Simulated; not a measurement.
# SnCl2 monolayer (1T): the cell at rest

Aim: bring SnCl2 monolayer (1T) to small forces and stress, as phonons need.

Program: an electronic-structure code. Level of theory: DFT PBE, scalar-relativistic, plane waves, PAW. Results are calculated unless marked as measured.

## (1) Starting point

The cell holds 3 atoms: 1 Sn and 2 Cl. Its edges and angles: a = 4.050 Å, b = 4.050 Å, c = 20.000 Å, α = 90.0°, β = 90.0°, γ = 120.0°. Vacuum lies along c.

Coordinates:

```cif
data_structure
_symmetry_space_group_name_H-M 'P 1'
_symmetry_Int_Tables_number 1
_cell_length_a 4.0500
_cell_length_b 4.0500
_cell_length_c 20.0000
_cell_angle_alpha 90.000
_cell_angle_beta 90.000
_cell_angle_gamma 120.000
_cell_volume 284.10
loop_
_atom_site_label
_atom_site_type_symbol
_atom_site_fract_x
_atom_site_fract_y
_atom_site_fract_z
_atom_site_occupancy
Sn1 Sn 0.00000 0.00000 0.50000 1
Cl2 Cl 0.33333 0.66667 0.56750 1
Cl3 Cl 0.66667 0.33333 0.43250 1
```

## (2) Probe on a coarse mesh

First a cheap look: the gap decides the mesh and the occupations, the pressure tells how far the cell has to move.

The program solves this slab on a cell height of its own, 29.2 Å, in place of the one typed.

The input, input.yaml:

```yaml
crystal:
  lattice:
    - [4.05, 0.0, 0.0]
    - [-2.025, 3.5074, 0.0]
    - [0.0, 0.0, 20.0]
  atoms:
    - { symbol: Sn, position: [0.0, 0.0, 0.5] }
    - { symbol: Cl, position: [0.333333, 0.666667, 0.5675] }
    - { symbol: Cl, position: [0.666667, 0.333333, 0.4325] }
  periodic: [true, true, false]
kpoints:
  mp_grid: { grid: [6, 6, 1] }
hamiltonian:
  xc: pbe
scf:
  occupations: { method: gaussian, width: 0.1 }
output:
  forces: true
  stress: true
  eigenvalues: true
```

The run is started by

```console
$ dft run input.yaml --threads 8 --pin off --max-ram 14336MiB --backend cpu --events-out ev --progress --plain --runs-dir out
```

Numbers of over 12 decimals in the logs are rounded to 6 here.

Output:

```text
[...]
--- Band table (eV; the first three rows and the last of 7) ---
  k-point 0: bands = [... 10 lower, -8.8596, -8.8596, -8.4877, -6.9214, -3.9305, -1.9626, -1.9626, -0.4394]
  k-point 1: bands = [... 10 lower, -9.0698, -8.6702, -8.4448, -6.3886, -3.3020, -2.0992, -1.5816, -0.1291]
  k-point 2: bands = [... 10 lower, -9.2829, -8.6364, -8.4766, -6.1545, -2.8446, -0.9839, -0.9347, 0.5420]
  k-point 6: bands = [... 10 lower, -9.9499, -8.5414, -8.5414, -5.6754, -1.0442, -0.9880, -0.9880, 1.2907]
[key lines of the parts left out:]
SCF converged after 7 iterations
Free energy (F): -8185.671856 eV
Fermi energy:    -4.801015 eV
P = ½ c Tr σ = 6.2710 N/m
```

Elapsed: 0.69 s, on 8 threads of Arm Neoverse V2, shared host; peak memory 0.69 GiB; 4.1 s of CPU time.

Numbers from this step:

- gap on the k-mesh: 1.745 eV
- direct gap on mesh: 2.991 eV
- area per atom: 4.735 Å²

The coarse mesh shows a gap of 1.74 eV.

## (3) Coarse relaxation

The start is far from rest, so a relaxation with loose tolerances brings it close first.

The program solves this slab on a cell height of its own, 29.2 Å, in place of the one typed.

Edit input.yaml of step 2 so:

```diff
@@ -20 +20,6 @@
   eigenvalues: true
+relax:
+  adjacent_minimum: "off"
+  f_tol: 0.05
+  max_steps: 80
+  cell: { stress_2d_tol: 0.02 }
```

Output:

```text
[...]
Crystal: 3 atoms, lattice volume = 414.785 Å³
Basis set: ecut = 420 eV, 8101 PW (Γ), exchange–correlation on 60×60×400 points (8 copies of the dense FFT grid, shifted against one another)
Bands: 18, of which v1, the nominal top of the filled ones, is band 14 counted from 1 (13 counted from 0)
Symmetry: 12 space group operations
[...]
F+E_penalty+E_count = -8186.14950338 eV   max|allowed force component| = 7.897e-3 eV/Å   (the final SCF, on the basis selected at the relaxed cell)
  cell:  # Å, volume = 466.7215 Å³
    - [4.296078, 0, 0]
    - [-2.148039, 3.720513, 0]
    - [0, 0, 29.200000]
  atoms:
    - { symbol: Sn, position: [0, 0, 0.342466] }
    - { symbol: Cl, position: [0.333333, 0.666667, 0.393490] }
    - { symbol: Cl, position: [0.666667, 0.333333, 0.291442] }
[key lines of the parts left out:]
SCF converged after 6 iterations
Free energy (F): -8186.149503 eV
Fermi energy:    -5.596096 eV
P = ½ c Tr σ = -0.0160 N/m
```

Wall time 4.7 s (8 threads); peak memory 0.76 GiB.

Step by step:

```tsv
step	energy less that of the first step (eV)	largest force component (eV/Å)	volume (Å³)
1	0.0000	1.3987	414.79
2	-0.4126	0.2781	425.78
3	-0.4354	0.0327	428.07
4	-0.4570	0.0211	439.70
5	-0.4761	0.0245	464.54
6	-0.4763	0.0072	466.72
7*	-0.4776	0.0079	466.72
```

Relaxation steps marked * repeat the geometry before them on a plane-wave basis chosen anew for their cell, so energy and pressure can jump there.

Forces are held to the 12 operations that the run works with; a distortion that breaks them can't arise in this run.

```tsv
cell as run	before	after	change
a (Å)	4.050	4.296	+6.1 %
b (Å)	4.050	4.296	+6.1 %
```

The atoms that moved most (Å, along periodic axes as changes of fractional coordinates times the final cell, across vacuum about the mean position):

```tsv
atom	dx	dy	dz	length
Cl2	0.000	0.000	0.140	0.140
Cl3	0.000	0.000	-0.140	0.140
```

The relaxed structure:

```xyz
3
Lattice="4.2961 0.0000 0.0000 -2.1480 3.7205 0.0000 0.0000 0.0000 29.2000" Properties=species:S:1:pos:R:3
Sn    0.0000    0.0000   10.0000
Cl    0.0000    2.4803   11.4899
Cl    2.1480    1.2402    8.5101
```

Numbers from this step:

```
gap on the k-mesh  : 2.381 eV
direct gap on mesh : 3.161 eV
area per atom      : 5.328 Å²
```

The relaxation ends with a largest force component of 0.0079 eV/Å.

## (4) Relaxation

The cell and atoms are relaxed, since residual forces and stress would shift the frequencies.

The input, input.yaml:

```yaml
crystal:
  lattice:
    - [4.2960782724, 0.0, 0.0]
    - [-2.1480391362, 3.7205129206, 0.0]
    - [0.0, 0.0, 29.2]
  atoms:
    - { symbol: Sn, position: [0.0, 0.0, 0.3424657534] }
    - { symbol: Cl, position: [0.3333333333, 0.6666666667, 0.3934897718] }
    - { symbol: Cl, position: [0.6666666667, 0.3333333333, 0.291441735] }
  periodic: [true, true, false]
kpoints:
  mp_grid: { grid: [9, 9, 1] }
hamiltonian:
  xc: pbe
scf:
  occupations: { method: gaussian, width: 0.02 }
output:
  forces: true
  stress: true
  eigenvalues: true
  write_density: true
  write_potential: true
  elf: true
  volumetric_format: npy
relax:
  adjacent_minimum: "off"
  f_tol: 0.005
  max_steps: 80
  cell: { stress_2d_tol: 0.02 }
```

Output:

```text
[...]
Crystal: 3 atoms, lattice volume = 466.722 Å³
Basis set: ecut = 420 eV, 9055 PW (Γ), exchange–correlation on 60×60×400 points (8 copies of the dense FFT grid, shifted against one another)
Bands: 18, of which v1, the nominal top of the filled ones, is band 14 counted from 1 (13 counted from 0)
Symmetry: 12 space group operations
[...]
k-points: 12 of 81
[...]
SCF iter   1: F=—  HF=-8186.148776 eV  |F-HF|=—  |Δ(HF+E_count)|=         —  Δρ=4.00e-4  dr2=1.82e-3  ethr=1.77e-3  ⟨swp⟩=12.8  Hψ=1712  notcnv=0
[...]
SCF iter   6: F=-8186.149554 eV  HF=-8186.149554 eV  |F-HF|=1.46e-8  |Δ(HF+E_count)|=   1.64e-7  Δρ=3.03e-6  dr2=4.07e-8  ethr=3.57e-10  ⟨swp⟩=14.0  Hψ=2164  notcnv=0
SCF 1 converged in 6 iterations: F = -8186.149554 eV  dr2 = 4.07e-8
[...]
relax step   1: F+E_penalty+E_count = -8186.14955423 eV  Δ(F+E_penalty+E_count) = +0.000e0 eV  max|allowed force component| = 7.885e-3 eV/Å  Δτ_max = 0.0000 Å  P = -0.016 N/m  Ω = 466.722 Å³  fix = [c, alpha, beta]  reactions: c +0.000 N/m  (6 SCF iters, dr2 threshold 1.00e-7 eV, accepted)
Crystal: 3 atoms, lattice volume = 466.794 Å³
Basis set: ecut = 420 eV, 9067 PW (Γ), exchange–correlation on 60×60×400 points (8 copies of the dense FFT grid, shifted against one another)
[...]
SCF iter   5: F=-8186.149569 eV  HF=-8186.149569 eV  |F-HF|=1.60e-10  |Δ(HF+E_count)|=   4.49e-9  Δρ=8.95e-7  dr2=2.96e-9  ethr=1.39e-11  ⟨swp⟩=11.1  Hψ=2009  notcnv=0
SCF 2 converged in 5 iterations: F = -8186.149569 eV  dr2 = 2.96e-9
relax step   2: F+E_penalty+E_count = -8186.14956851 eV  Δ(F+E_penalty+E_count) = -1.428e-5 eV  max|allowed force component| = 3.076e-3 eV/Å  Δτ_max = 0.0033 Å  P = +0.012 N/m  Ω = 466.794 Å³  energy of the carried Pulay correction = -1.242e-6 eV  fix = [c, alpha, beta]  reactions: c +0.000 N/m  (5 SCF iters, dr2 threshold 3.89e-9 eV, accepted)
[...]
SCF iter   6: F=-8186.149570 eV  HF=-8186.149570 eV  |F-HF|=4.18e-10  |Δ(HF+E_count)|=  3.13e-10  Δρ=1.04e-8  dr2=6.71e-13  ethr=1.00e-12  ⟨swp⟩=9.4  Hψ=1282  notcnv=0
SCF 3 converged in 6 iterations: F = -8186.149570 eV  dr2 = 6.71e-13
relax step   3: F+E_penalty+E_count = -8186.14956967 eV  Δ(F+E_penalty+E_count) = -1.164e-6 eV  max|allowed force component| = 3.086e-3 eV/Å  Δτ_max = 0.0000 Å  P = +0.012 N/m  Ω = 466.794 Å³  fix = [c, alpha, beta]  reactions: c +0.000 N/m  stress off target by 1.22e-2 N/m on what of the cell is left free  SCF on the basis re-selected at this cell (its energy is not comparable with the rows above)  (6 SCF iters)
[...]
WARN: The output density's exchange-correlation potential varies sharply where the density is thin. Do not read a vacuum level from v_tot or v_xc, or from such a field of the output density. On a cell that repeats whose density bears no net charge and no dipole along the vacuum's axis use v_es (v_loc + v_h of the components); under efield.dipole_correction with no amplitude use v_es + v_field, which holds any externa [...]
SCF converged after 6 iterations
Free energy (F): -8186.149570 eV
[...]
Internal energy: -8186.149570 eV  (E = F + TS)
E sigma→0 (E₀):  -8186.149570 eV
Fermi energy:    -5.591140 eV
[...]
--- Forces (eV/Å), atoms counted from 1 ---
  atom   1  Sn     0.00000000    -0.00000000     0.00000000
  atom   2  Cl    -0.00000000     0.00000000     0.00308610
  atom   3  Cl     0.00000000    -0.00000000    -0.00308610
  max |Σ_I F_I| component: 4.34e-19 eV/Å
--- 2D stress c σ (N/m, compression-positive) ---
        0.012240      -0.000000      -0.000000
       -0.000000       0.012240      -0.000000
       -0.000000      -0.000000       0.000000
  P = ½ c Tr σ = 0.0122 N/m
--- Band table (eV; the first three rows and the last of 12) ---
  k-point 0: bands = [... 10 lower, -8.7165, -8.7165, -8.4422, -7.5662, -4.4043, -2.7193, -2.7193, -0.5106]
  k-point 1: bands = [... 10 lower, -8.7880, -8.6281, -8.4342, -7.3666, -4.1343, -2.8505, -2.6091, -0.3184]
  k-point 2: bands = [... 10 lower, -8.9766, -8.5848, -8.4370, -7.1173, -3.7005, -2.7808, -2.3535, 0.0208]
  k-point 11: bands = [... 10 lower, -9.5793, -8.5192, -8.5192, -6.7781, -2.3238, -2.3238, -2.1764, 1.2066]
--- Relaxed structure (2 steps of the walk, 2 accepted, 1 SCFs on fresh bases) ---
[...]
cell:  # Å, volume = 466.7938 Å³
    - [4.296411, 0.0, 0]
    - [-2.148205, 3.720801, 0]
    - [0, 0, 29.2]
  atoms:
    - { symbol: Sn, position: [0, 0, 0.342466] }
    - { symbol: Cl, position: [0.333333, 0.666667, 0.393376] }
    - { symbol: Cl, position: [0.666667, 0.333333, 0.291555] }
```

Wall time 3.5 s (8 threads); peak memory 0.94 GiB.

Little changed from the start: no atom moved by 0.005 Å and no cell edge by 0.1 %.

Numbers from this step:

```
gap on the k-mesh  : 2.374 eV
direct gap on mesh : 3.162 eV
area per atom      : 5.329 Å²
```

Electrostatic potential energy in the ac plane at fractional y = 0.333, with atoms of Cl within 0.2 Å of it. With pseudopotentials it is smooth inside the atoms' cores, unlike the true potential.

Ten even steps from '_' (-7.9 eV) to '@' (0.0 eV), each cell a mean:
```
@@@@@@@@@@@@@@@@@@@@@@@@@@@@
@@@@@@@@@@@@@@@@@@@@@@@@@@@@
@@@@@@@@@@@@@@@@@@@@@@@@@@@@
@@@@@@@@@@@@@@@@@@@@@@@@@@@@
@@@@@@@@@@@@@@@@@@@@@@@@@@@@
@@@@@@@@@@@@@@@@@@@@@@@@@@@@
@@@@@@@@@@@@@@@@@@@@@@@@@@@@
@@@@@@@@@@@@@@@@@@@@@@@@@@@@
@@@@@@@@@@@@@@@@@@@@@@@@@@@@
@@@@@@@@@@@@@@@@@@@@@@@@@@@@
@@@@@@@@@@@@@@@@@@@@@@@@@@@@
@@@@@@@@@@@@@@@@@@@@@@@@@@@@
@@@@@@@@@@@@@@@@@@@@@@@@@@@@
@@@@@@@@@@@@@@@@@@@@@@@@@@@@
**++++++**##%%%%%%%%%%%%%%##
::______..==++**######****==
++==--====++::__________..==
%%%%%%%%%%%%++::......::==##
@@@@@@@@@@@@@@@@@@@@@@@@@@@@
@@@@@@@@@@@@@@@@@@@@@@@@@@@@
@@@@@@@@@@@@@@@@@@@@@@@@@@@@
@@@@@@@@@@@@@@@@@@@@@@@@@@@@
@@@@@@@@@@@@@@@@@@@@@@@@@@@@
@@@@@@@@@@@@@@@@@@@@@@@@@@@@
```
Columns run along a (4.3 Å; values clipped at the 3rd and 97th percentile), rows up along c (29.2 Å). Atoms in or near the plane, at fractional coordinates: Cl at (0.67, 0.29).

Valence density in the ac plane at fractional y = 0.333, with atoms of Cl within 0.2 Å of it. It is the smooth field of the valence electrons, not physical close to the nuclei.

Values in e/Å³, 24 rows by 14 columns, each cell a mean:
```
0.0 0.0 0.0 0.0 0.0 0.0 0.0 0.0 0.0 0.0 0.0 0.0 0.0 0.0
0.0 0.0 0.0 0.0 0.0 0.0 0.0 0.0 0.0 0.0 0.0 0.0 0.0 0.0
0.0 0.0 0.0 0.0 0.0 0.0 0.0 0.0 0.0 0.0 0.0 0.0 0.0 0.0
0.0 0.0 0.0 0.0 0.0 0.0 0.0 0.0 0.0 0.0 0.0 0.0 0.0 0.0
0.0 0.0 0.0 0.0 0.0 0.0 0.0 0.0 0.0 0.0 0.0 0.0 0.0 0.0
0.0 0.0 0.0 0.0 0.0 0.0 0.0 0.0 0.0 0.0 0.0 0.0 0.0 0.0
0.0 0.0 0.0 0.0 0.0 0.0 0.0 0.0 0.0 0.0 0.0 0.0 0.0 0.0
0.0 0.0 0.0 0.0 0.0 0.0 0.0 0.0 0.0 0.0 0.0 0.0 0.0 0.0
0.0 0.0 0.0 0.0 0.0 0.0 0.0 0.0 0.0 0.0 0.0 0.0 0.0 0.0
0.0 0.0 0.0 0.0 0.0 0.0 0.0 0.0 0.0 0.0 0.0 0.0 0.0 0.0
0.0 0.0 0.0 0.0 0.0 0.0 0.0 0.0 0.0 0.0 0.0 0.0 0.0 0.0
0.0 0.0 0.0 0.0 0.0 0.0 0.0 0.0 0.0 0.0 0.0 0.0 0.0 0.0
0.0 0.0 0.0 0.0 0.0 0.0 0.0 0.0 0.0 0.0 0.0 0.0 0.0 0.0
0.0 0.0 0.0 0.0 0.0 0.0 0.0 0.0 0.0 0.0 0.0 0.0 0.0 0.0
0.1 0.2 0.2 0.2 0.1 0.1 0.0 0.0 0.0 0.0 0.0 0.0 0.0 0.1
0.1 0.2 0.2 0.2 0.1 0.1 0.1 0.1 0.1 0.1 0.1 0.1 0.1 0.1
0.1 0.1 0.1 0.1 0.1 0.2 0.4 1.0 1.2 0.9 1.1 1.1 0.5 0.2
0.0 0.0 0.0 0.0 0.0 0.1 0.3 0.7 1.0 0.9 1.0 0.8 0.4 0.1
0.0 0.0 0.0 0.0 0.0 0.0 0.0 0.0 0.0 0.0 0.0 0.0 0.0 0.0
0.0 0.0 0.0 0.0 0.0 0.0 0.0 0.0 0.0 0.0 0.0 0.0 0.0 0.0
0.0 0.0 0.0 0.0 0.0 0.0 0.0 0.0 0.0 0.0 0.0 0.0 0.0 0.0
0.0 0.0 0.0 0.0 0.0 0.0 0.0 0.0 0.0 0.0 0.0 0.0 0.0 0.0
0.0 0.0 0.0 0.0 0.0 0.0 0.0 0.0 0.0 0.0 0.0 0.0 0.0 0.0
0.0 0.0 0.0 0.0 0.0 0.0 0.0 0.0 0.0 0.0 0.0 0.0 0.0 0.0
```
Columns run along a (4.3 Å), rows up along c (29.2 Å). Atoms in or near the plane, at fractional coordinates: Cl at (0.67, 0.29).

ELF in the ac plane at fractional y = 0.333, with atoms of Cl within 0.2 Å of it. It is the smooth field of the valence electrons, not physical close to the nuclei.

Ten even steps from '0' (0.00) to '9' (0.83), each cell a mean:
```
00000000000000
00000000000000
00000000000000
00000000000000
00000000000000
00000000000000
00000000000000
00000000000000
00000000000000
00000000000000
00000000000000
00000000000000
00000000000000
23443100000001
46665310000012
22322111232111
21112479978985
30002689999997
00000123333321
00000000000000
00000000000000
00000000000000
00000000000000
00000000000000
```
Columns run along a (4.3 Å), rows up along c (29.2 Å). Atoms in or near the plane, at fractional coordinates: Cl at (0.67, 0.29).

[end of part 1 of 2]

[Logs are printed without paths, hosts, clocks, repeated set-up lines and the standing remarks that a program may print on its own settings, such as how far it seeks lower states.]

[Hosts, paths, dates, database ids (printed as entryN), source tags and the programs' standing remarks are cut or masked in the printed files.]
